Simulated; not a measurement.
# NH2 on a SiC sheet in every 18 sites: bands and core levels, part 4 of 5

Wanted: the XPS lines and the band structure of NH2 on a SiC sheet in every 18 sites.

DFT, PBE, plane-wave PAW, default files, scalar-relativistic.

So far, gap on the path (eV): step 2 (the plain sheet) 2.55.

In doubt: the core-hole state may not be the lowest (step 5), which bears on core levels.

## 4. Bands, DOS and potential (continued)

The intensity has structure finer than the step of the table below, so its rows give means over 1 eV, whole bins alone (the curve runs from -20.6 to 1.38 eV). Peaks (eV: height): N K -8.5: 51.6, -2.1: 99.7; N K, E along x -9.1: 108; N K, E along y -2.1: 273; N K, E along z -12.4: 19.3, -8.1: 53.8, -2.1: 25.0, -0.3: 20.7; C K -4.0: 100.0, -2.1: 86.5.

Shapes are the site's partial DOS without matrix elements, which overweights lines from ligand s bands. Table of intensity by emission energy less the core level's binding energy, zero at the Fermi level; means over each step; 7 of 13 lines; values in % of the unpolarised maximum:

| emission energy less the core level's binding energy (eV) | N K | N K, E along x | N K, E along y | N K, E along z | C K | C K, E along x | C K, E along y |
| --- | --- | --- | --- | --- | --- | --- | --- |
| -20 | 0.673 | 0.283 | 1.00 | 0.732 | 0.451 | 0.310 | 0.309 |
| -19 | 1.48 | 0.342 | 2.58 | 1.53 | 0.886 | 0.394 | 0.392 |
| -18 | 1.34 | 0.421 | 2.13 | 1.47 | 0.843 | 0.491 | 0.488 |
| -17 | 0.869 | 0.532 | 0.904 | 1.17 | 0.659 | 0.648 | 0.644 |
| -16 | 1.02 | 0.700 | 0.683 | 1.69 | 0.863 | 1.01 | 1.01 |
| -15 | 1.91 | 0.980 | 0.985 | 3.77 | 1.76 | 2.18 | 2.17 |
| -14 | 3.81 | 1.47 | 1.69 | 8.28 | 3.41 | 4.46 | 4.44 |
| -13 | 6.82 | 2.29 | 2.64 | 15.5 | 4.42 | 5.97 | 5.94 |
| -12 | 7.59 | 3.83 | 2.69 | 16.2 | 3.79 | 5.21 | 5.12 |
| -11 | 5.79 | 8.43 | 1.70 | 7.24 | 3.41 | 4.80 | 4.47 |
| -10 | 16.2 | 36.9 | 2.82 | 8.85 | 8.89 | 13.7 | 11.3 |
| -9 | 47.5 | 98.3 | 9.94 | 34.2 | 30.7 | 43.7 | 42.8 |
| -8 | 44.4 | 66.9 | 13.6 | 52.7 | 33.8 | 43.8 | 47.0 |
| -7 | 23.2 | 23.2 | 13.4 | 33.0 | 33.1 | 43.2 | 45.9 |
| -6 | 16.8 | 12.0 | 21.7 | 16.8 | 43.8 | 58.6 | 62.5 |
| -5 | 19.5 | 8.70 | 37.0 | 12.8 | 69.6 | 80.9 | 84.8 |
| -4 | 15.3 | 8.44 | 29.3 | 8.11 | 94.3 | 104 | 95.9 |
| -3 | 19.4 | 3.49 | 48.3 | 6.60 | 77.0 | 62.9 | 48.8 |
| -2 | 60.7 | 1.30 | 165 | 15.8 | 65.8 | 11.3 | 21.9 |
| -1 | 5.28 | 0.741 | 11.7 | 3.39 | 10.0 | 2.97 | 3.43 |
| 0 | 4.43 | 0.544 | 3.57 | 9.10 | 4.33 | 1.82 | 1.91 |

Window up to 4.6 eV. Shell moments, by row:

| element | shell | occupied states an atom | centre of occupied part (eV) | rms width of occupied part (eV) | centre up to the window's top (eV) | rms width up to the window's top (eV) |
| --- | --- | --- | --- | --- | --- | --- |
| N | 2s | 1.352 | -15.99 | 5.397 | -13.12 | 8.382 |
| N | 2p | 4.212 | -6.49 | 3.536 | -5.974 | 4.037 |
| C | 2s | 1.154 | -12.11 | 2.844 | -9.004 | 6.634 |
| C | 2p | 3.806 | -5.05 | 2.644 | -3.976 | 3.689 |
| H | 1s | 0.6912 | -11.38 | 5.091 | -6.119 | 8.111 |
| Si | 3s | 0.9216 | -10.31 | 3.4 | -5.68 | 6.99 |
| Si | 3p | 2.007 | -6.45 | 4.011 | -2.791 | 5.385 |

Recipe: projected DOS times atomic cross section and asymmetry factor (linear light, 10° from the polarisation), occupied states only, Fermi edge at 20 K, a Lorentzian width of 0.1 eV growing by 0.08 eV per eV of binding energy, and a resolution of 0.6 eV. Each atom is damped by exp[−depth/(λ cos θ)], θ = 0° from the normal, λ from the universal curve. Curves are cut 10 eV under the photon energy, above any shell that the free atom's threshold puts out of reach, or at the lower edge of the window: 11.2 eV at 21.2 eV, 20.6 eV at 40.8 eV, 20.6 eV at 400 eV, 20.6 eV at 1486.7 eV and 20.6 eV at 5950 eV. Matrix elements of the solid and inelastic losses aren't modelled, nor non-dipole terms, which matter above 3 keV.

Share of each shell in the spectrum's area (%), by photon energy:

| shell | 21.2 eV | 40.8 eV | 400 eV | 1486.7 eV | 5950 eV |
| --- | --- | --- | --- | --- | --- |
| N 2s | 0.0 | 2.2 | 8.3 | 8.2 | 6.7 |
| N 2p | 11.1 | 14.7 | 2.9 | 0.6 | 0.1 |
| C 2s | 1.1 | 14.2 | 35.4 | 33.0 | 25.0 |
| C 2p | 83.4 | 59.3 | 7.9 | 1.6 | 0.2 |
| H 1s | 2.1 | 1.3 | 0.1 | 0.0 | 0.0 |
| Si 3s | 0.7 | 4.3 | 24.0 | 45.6 | 64.9 |
| Si 3p | 1.5 | 4.1 | 21.5 | 11.0 | 3.1 |

The largest force component on a free atom is 0.011 eV/Å, so the atoms are at rest for these settings too. At the Fermi level the DOS is 0.86 states/eV a cell, a small value.

## 5. Core holes

XPS shifts tell sites apart. Each chosen atom gets a core hole in a self-consistent pass of its own.

input.yaml reads:

```yaml
crystal:
  lattice:
    - [9.285, 0.0, 0.0]
    - [-4.6425, 8.0410458741, 0.0]
    - [0.0, 0.0, 16.3870309553]
  atoms:
    - { symbol: H, position: [0.439080067, 0.7240503096, 0.5855245762], spin: 0.3 }
    - { symbol: H, position: [0.6173112784, 0.7263236892, 0.58621139], spin: 0.3 }
    - { symbol: N_h, position: [0.5581303887, 0.7856700082, 0.5633997309], spin: 0.3 }
    - { symbol: C_h, position: [0.5572566073, 0.7821543588, 0.4718630132], spin: 0.3 }
    - { symbol: Si, position: [0.7806879207, 0.2285577441, 0.4254913922] }
    - { symbol: C, position: [0.8905406186, 0.1163229397, 0.4245610358] }
    - { symbol: C, position: [0.558022841, 0.4505386905, 0.4240973303] }
    - { symbol: Si, position: [0.1136935747, 0.5610936638, 0.4248443912] }
    - { symbol: C, position: [0.88984426, 0.7834963557, 0.4250361326] }
    - { symbol: Si, position: [0.1133328007, 0.8940284631, 0.4222284059] }
    - { symbol: C_h, position: [0.2263590883, 0.7835354126, 0.4248834367] }
    - { symbol: Si, position: [0.7762586325, 0.8935400417, 0.4273262994], spin: 0.3 }
    - { symbol: Si, position: [0.7802233496, 0.5610860464, 0.4249367522] }
    - { symbol: Si_h, position: [0.4498997584, 0.8937444004, 0.4273329182], spin: 0.3 }
    - { symbol: Si_h, position: [0.4486932375, 0.5644923498, 0.424898959], spin: 0.3 }
    - { symbol: C_h, position: [0.2245803741, 0.1164191507, 0.4207685415] }
    - { symbol: Si, position: [0.4470952885, 0.2276660326, 0.4217900122] }
    - { symbol: C, position: [0.225366119, 0.4505583211, 0.4240866791] }
    - { symbol: C, position: [0.558580629, 0.1164054018, 0.4244073767] }
    - { symbol: C, position: [0.8917369853, 0.4506225605, 0.4253952421] }
    - { symbol: Si_h, position: [0.1132962945, 0.2276472286, 0.4218693595] }
magnetization:
  spin_polarized: true
kpoints:
  mp_grid: { grid: [6, 6, 1] }
scf:
  occupations: { method: fermi_dirac, width: 0.03 }
  n_extra_bands: 16
hamiltonian:
  xc: pbe
  pseudopotentials: { kind: paw }
output:
  forces: true
  write_potential: true
  volumetric_format: []
  core_levels:
    shells: { C_h: "1s", Si_h: "2p", N_h: "1s" }
    counted_from: fermi_level
efield:
  axis: 3
  dipole_correction: true
```

The run is started by

```bash
> dft run input.yaml --threads 8 --pin off --max-ram 12288MiB --backend cpu --events-out ev --progress --plain --runs-dir out
```

Numbers of over 12 decimals in the logs are rounded to 6 here.

The program printed:

```text
[...]
Crystal: 21 atoms, lattice volume = 1223.474 Å³
Basis set: ecut = 420 eV, 23935 PW (Γ), exchange–correlation on 128×128×240 points (8 copies of the dense FFT grid, shifted against one another)
Bands: 56, of which v1, the nominal top of the filled ones, is band 40 counted from 1 (39 counted from 0)
Symmetry: 1 space group operations
k-points: 20 of 36 (time reversal used)
[...]
Starting moments: Σ|m| = 2.1 μB on 7 of 21 sites
[...]
SCF iter   1: F=—  HF=-8414.395033 eV  |F-HF|=—  |Δ(HF+E_count)|=         —  Δρ=3.62e-2 (↑3.43e-2 ↓3.62e-2)  dr2=8.51e1  dr2_m=2.07e-1  M=0.946 μB ∫|m|=0.991 μB  β_m=0.30  ethr=3.10e-3  p=0.000 e·Å  D=3.59e-8 V/Å  ΔV_dip=-0.00 eV  dr2_dipole=1.48e-2  V_vac-E_F(+/−)=6.07/6.07 eV  ⟨swp⟩=9.6  Hψ=12951  notcnv=0  defer=1
[...]
SCF iter  16: F=-8389.740103 eV  HF=-8389.740103 eV  |F-HF|=1.29e-10  |Δ(HF+E_count)|=   1.87e-9  Δρ=1.07e-7 (↑1.07e-7 ↓9.64e-8)  dr2=3.06e-10  dr2_m=8.99e-11  M=0.998 μB ∫|m|=1.075 μB  ethr=1.34e-12  p=0.124 e·Å  D=1.84e-2 V/Å  ΔV_dip=-0.30 eV  dr2_dipole=8.74e-12  V_vac-E_F(+/−)=3.50/3.80 eV  ⟨swp⟩=7.0  Hψ=13248  notcnv=0
SCF 1 converged in 16 iterations: F = -8389.740103 eV  dr2 = 3.06e-10
[...]
── core hole 1/7: 1s of N_h 2 ──
── 1s of N_h 2: 398.058 eV over the cell without the hole, in 14 iterations ──
── core hole 2/7: 1s of C_h 3 ──
── 1s of C_h 3: 283.699 eV over the cell without the hole, in 15 iterations ──
── core hole 3/7: 1s of C_h 10 ──
── 1s of C_h 10: 282.272 eV over the cell without the hole, in 19 iterations ──
── core hole 4/7: 2p of Si_h 13 ──
── 2p of Si_h 13: 99.928 eV over the cell without the hole, in 18 iterations ──
── core hole 5/7: 2p of Si_h 14 ──
── 2p of Si_h 14: 99.846 eV over the cell without the hole, in 18 iterations ──
── core hole 6/7: 1s of C_h 15 ──
── 1s of C_h 15: 282.310 eV over the cell without the hole, in 17 iterations ──
── core hole 7/7: 2p of Si_h 20 ──
── 2p of Si_h 20: 100.395 eV over the cell without the hole, in 18 iterations ──
SCF converged after 16 iterations
Magnetization: 0.9980 μB (39.9990 up, 39.0010 down)
Absolute magnetization: 1.0773 μB (∫|ρ↑−ρ↓|, with the PAW one-centre terms)
[...]
Per-site moments (μB) at R_I (Å): [(-0.000171403, 0.422330), (-0.000157974, 0.422305), (0.022819, 0.422305), (0.014222, 0.618875), (0.00891264, 0.736574), (0.00089012, 0.736690), (0.000674263, 0.737049), (0.00872512, 0.736227), (9.059650047025535e-5, 0.737745), (0.00328323, 0.737721), (-2.7073651180158172e-5, 0.737845), (0.026176, 0.739275), (0.00877121, 0.736292), (0.025472, 0.738886), (0.024648, 0.740688), (0.00540055, 0.737721), (0.00320771, 0.738099), (0.000673421, 0.737069), (0.000766087, 0.736763), (0.0027038, 0.736227), (0.00323019, 0.738095)]
Free energy (F): -8389.740103 eV
[...]
Internal energy: -8389.739717 eV  (E = F + TS)
E sigma→0 (E₀):  -8389.739910 eV
Entropy (-TS):   -0.000386 eV (-0.018 meV/atom)
Fermi energy:    -1.287090 eV
Dipole field:    D = 0.018358 V/Å  (p = 0.124127 e·Å, saw-weighted, corrected)
Work function:   Φ+ = 3.4967 eV   Φ− = 3.7975 eV
[...]
--- Forces (eV/Å), atoms counted from 1 ---
  atom   1  H        0.00569222     0.00633935     0.00311934
  atom   2  H       -0.00166289     0.00375878    -0.00307391
  atom   3  N_h      0.00138843    -0.00563182    -0.00088922
  atom   4  C_h      0.00323862     0.00772520     0.01070642
  atom   5  Si      -0.00056821     0.00015126     0.00142838
  atom   6  C       -0.00138870    -0.00749360    -0.00456220
  atom   7  C        0.00450644    -0.00252399     0.00074706
  atom   8  Si       0.00417953    -0.00175644    -0.00175929
  atom   9  C       -0.00381814     0.00237384     0.00490026
  atom  10  Si       0.00082662     0.00321446    -0.00251428
  atom  11  C_h     -0.00174367     0.00016763     0.00412405
  atom  12  Si       0.00244184     0.00227870     0.00390451
  atom  13  Si      -0.00235535    -0.00447290    -0.00528479
  atom  14  Si_h     0.00045132    -0.00443882     0.00008730
  atom  15  Si_h    -0.00388307     0.00418055    -0.01140295
  atom  16  C_h      0.00042387    -0.00412475     0.00118309
  atom  17  Si      -0.00250918     0.00257044     0.00169433
  atom  18  C       -0.00482103    -0.00342252    -0.00112225
  atom  19  C        0.00041180    -0.00219756    -0.00296472
  atom  20  C       -0.00217633    -0.00037017     0.00197072
  atom  21  Si_h     0.00136423     0.00367204    -0.00025774
  max |Σ_I F_I| component: 3.41e-5 eV/Å
--- Band table (eV; the first three rows and the last of 40) ---
  k-point 0 ↑: bands = [... 36 lower, -3.6755, -3.2572, -2.6540, -1.3977, -0.3066, -0.2648, 0.3283, 1.0740, ... 12 higher]
  k-point 1 ↑: bands = [... 36 lower, -3.5826, -3.3369, -2.7828, -1.4794, -0.2336, -0.2155, 0.4256, 0.7652, ... 12 higher]
  k-point 2 ↑: bands = [... 36 lower, -3.6039, -3.3311, -3.1040, -1.6146, -0.1533, -0.0572, 0.2434, 0.6320, ... 12 higher]
  k-point 19 ↓: bands = [... 36 lower, -3.4053, -3.3603, -3.3314, -1.1146, -0.0526, 0.4278, 0.5264, 0.5591, ... 12 higher]
--- Core levels from the Fermi level (as output.core_levels.counted_from types it; the mesh's points show a gap at the count of the electrons; a hole's nearest image at 9.3 Å) ---
  atom         alike  shell      binding/eV   shift/eV difference/eV images/eV   SCF
  N_h 2            1     1s         398.058     +0.000       398.058         –    14
  C_h 3            1     1s         283.699     +0.000       283.699         –    15
  C_h 10           1     1s         282.272     -1.427       282.272         –    19
  Si_h 13          1     2p          99.928     +0.000        99.928         –    18
  Si_h 14          1     2p          99.846     -0.082        99.846         –    18
  C_h 15           1     1s         282.310     -1.390       282.310         –    17
  Si_h 20          1     2p         100.395     +0.467       100.395         –    18
  the dataset of N_h with a 1s hole: scattering error 0.002 eV (0.002 eV in the local channel); free atom: scalar-relativistic, large and small components
  the dataset of C_h with a 1s hole: scattering error 0.003 eV (0.001 eV in the local channel); free atom: scalar-relativistic, large and small components
  the dataset of Si_h with a 2p hole: scattering error 0.000 eV (0.000 eV in the local channel); free atom: scalar-relativistic, large and small components
  the two lines of Si_h's 2p: 2p1/2 +0.408 eV and 2p3/2 -0.204 eV off its levels, 1 : 2 in strength
  N_h 2 1s: seeded_moment_not_kept, stability_check_not_made
  C_h 3 1s: seeded_moment_not_kept, stability_check_not_made
  C_h 10 1s: seeded_moment_not_kept, stability_check_not_made
  Si_h 13 2p: seeded_moment_not_kept, stability_check_not_made
  Si_h 14 2p: seeded_moment_not_kept, stability_check_not_made
  C_h 15 1s: seeded_moment_not_kept, stability_check_not_made
  Si_h 20 2p: seeded_moment_not_kept, stability_check_not_made
```

Wall time 24 min (8 threads of Arm Neoverse N1, shared host); peak memory 4.4 GiB.

Each level is the free energy with the hole less that without it. The input sends the electron to the Fermi level, but the cell has a gap, so it lands in the lowest empty state and these are excitation energies. The hole's nearest image is 9.3 Å away.

| atom | region | shell | level (eV) | shift (eV) | potential at nucleus, shift (V) | j lines (eV) | doubts |
| --- | --- | --- | --- | --- | --- | --- | --- |
| N3 | 1.0 Å from H2 | 1s | 398.06 | - | +0.00 | - | seeded moment not kept, stability check not made |
| C4 | 2.1 Å from H2 | 1s | 283.70 | +1.39 | +1.70 | - | seeded moment not kept, stability check not made |
| C11 | 4.7 Å from H2 | 1s | 282.27 | -0.04 | +0.09 | - | seeded moment not kept, stability check not made |
| Si14 | 3.7 Å from H2 | 2p | 99.93 | -0.47 | +0.21 | 100.34 / 99.72 | seeded moment not kept, stability check not made |
| Si15 | 3.1 Å from H2 | 2p | 99.85 | -0.55 | +0.08 | 100.25 / 99.64 | seeded moment not kept, stability check not made |
| C16 | 5.6 Å from H2 | 1s | 282.31 | +0.00 | +0.00 | - | seeded moment not kept, stability check not made |
| Si21 | 5.4 Å from H2 | 2p | 100.40 | +0.00 | +0.00 | 100.80 / 100.19 | seeded moment not kept, stability check not made |

Levels of p, d and f shells are means over their two j lines, weighted by degeneracy; the splitting comes from the atom's own solve. Shifts count from the last listed atom of each element. A higher potential at the nucleus binds core electrons more tightly, so that column is a rough initial-state shift.

The C 1s lines of the listed atoms alone (other atoms of the cell aren't counted), as Gaussians 0.3 eV wide, no depth weighting. Table of intensity by C 1s level; read off at these points:

| C 1s level (eV) | intensity (%) |
| --- | --- |
| 281.7 | 0.00267 |
| 281.8 | 0.0715 |
| 281.9 | 0.999 |
| 282.0 | 7.83 |
| 282.1 | 33.3 |
| 282.2 | 77.8 |
| 282.3 | 99.5 |
| 282.4 | 69.9 |
| 282.5 | 26.9 |
| 282.6 | 5.70 |
| 282.7 | 0.649 |
| 282.8 | 0.0419 |
| 282.9 | 0.00142 |
| 283.0 | 0 |
| 283.1 | 8.3e-4 |
| 283.2 | 0.0235 |
| 283.3 | 0.380 |
| 283.4 | 3.21 |
| 283.5 | 14.9 |
| 283.6 | 37.2 |
| 283.7 | 50.5 |
| 283.8 | 37.0 |
| 283.9 | 14.7 |
| 284.0 | 3.15 |
| 284.1 | 0.368 |
| 284.2 | 0.0226 |
| 284.3 | 8.0e-4 |

The Si 2p lines of the listed atoms alone (other atoms of the cell aren't counted), as Gaussians 0.5 eV wide, no depth weighting. Table of intensity by Si 2p level; read off at these points:

| Si 2p level (eV) | intensity (%) |
| --- | --- |
| 98.60 | 3.3e-4 |
| 98.80 | 0.0226 |
| 99.00 | 0.650 |
| 99.20 | 7.90 |
| 99.40 | 40.7 |
| 99.60 | 90.2 |
| 99.71 | 100.0 |
| 99.80 | 95.2 |
| 100.00 | 84.2 |
| 100.20 | 98.1 |
| 100.40 | 77.1 |
| 100.60 | 40.9 |
| 100.80 | 28.3 |
| 101.00 | 16.1 |
| 101.20 | 4.27 |
| 101.40 | 0.471 |
| 101.60 | 0.0216 |
| 101.80 | 4.0e-4 |

The cell carries a net spin moment of 1.00 μB and an absolute one of 1.08 μB.

(Continued in part 5 of 5.)

[Logs are printed without paths, hosts, clocks, repeated set-up lines and the standing remarks that a program may print on its own settings, such as how far it seeks lower states.]

[Hosts, paths, dates, database ids (printed as entryN), source tags and the programs' standing remarks are cut or masked in the printed files.]

[Maps of the electrostatic potential energy from the program leave out the sawtooth potential of an applied field or a dipole correction, so their vacuum need not be flat; work functions include it.]
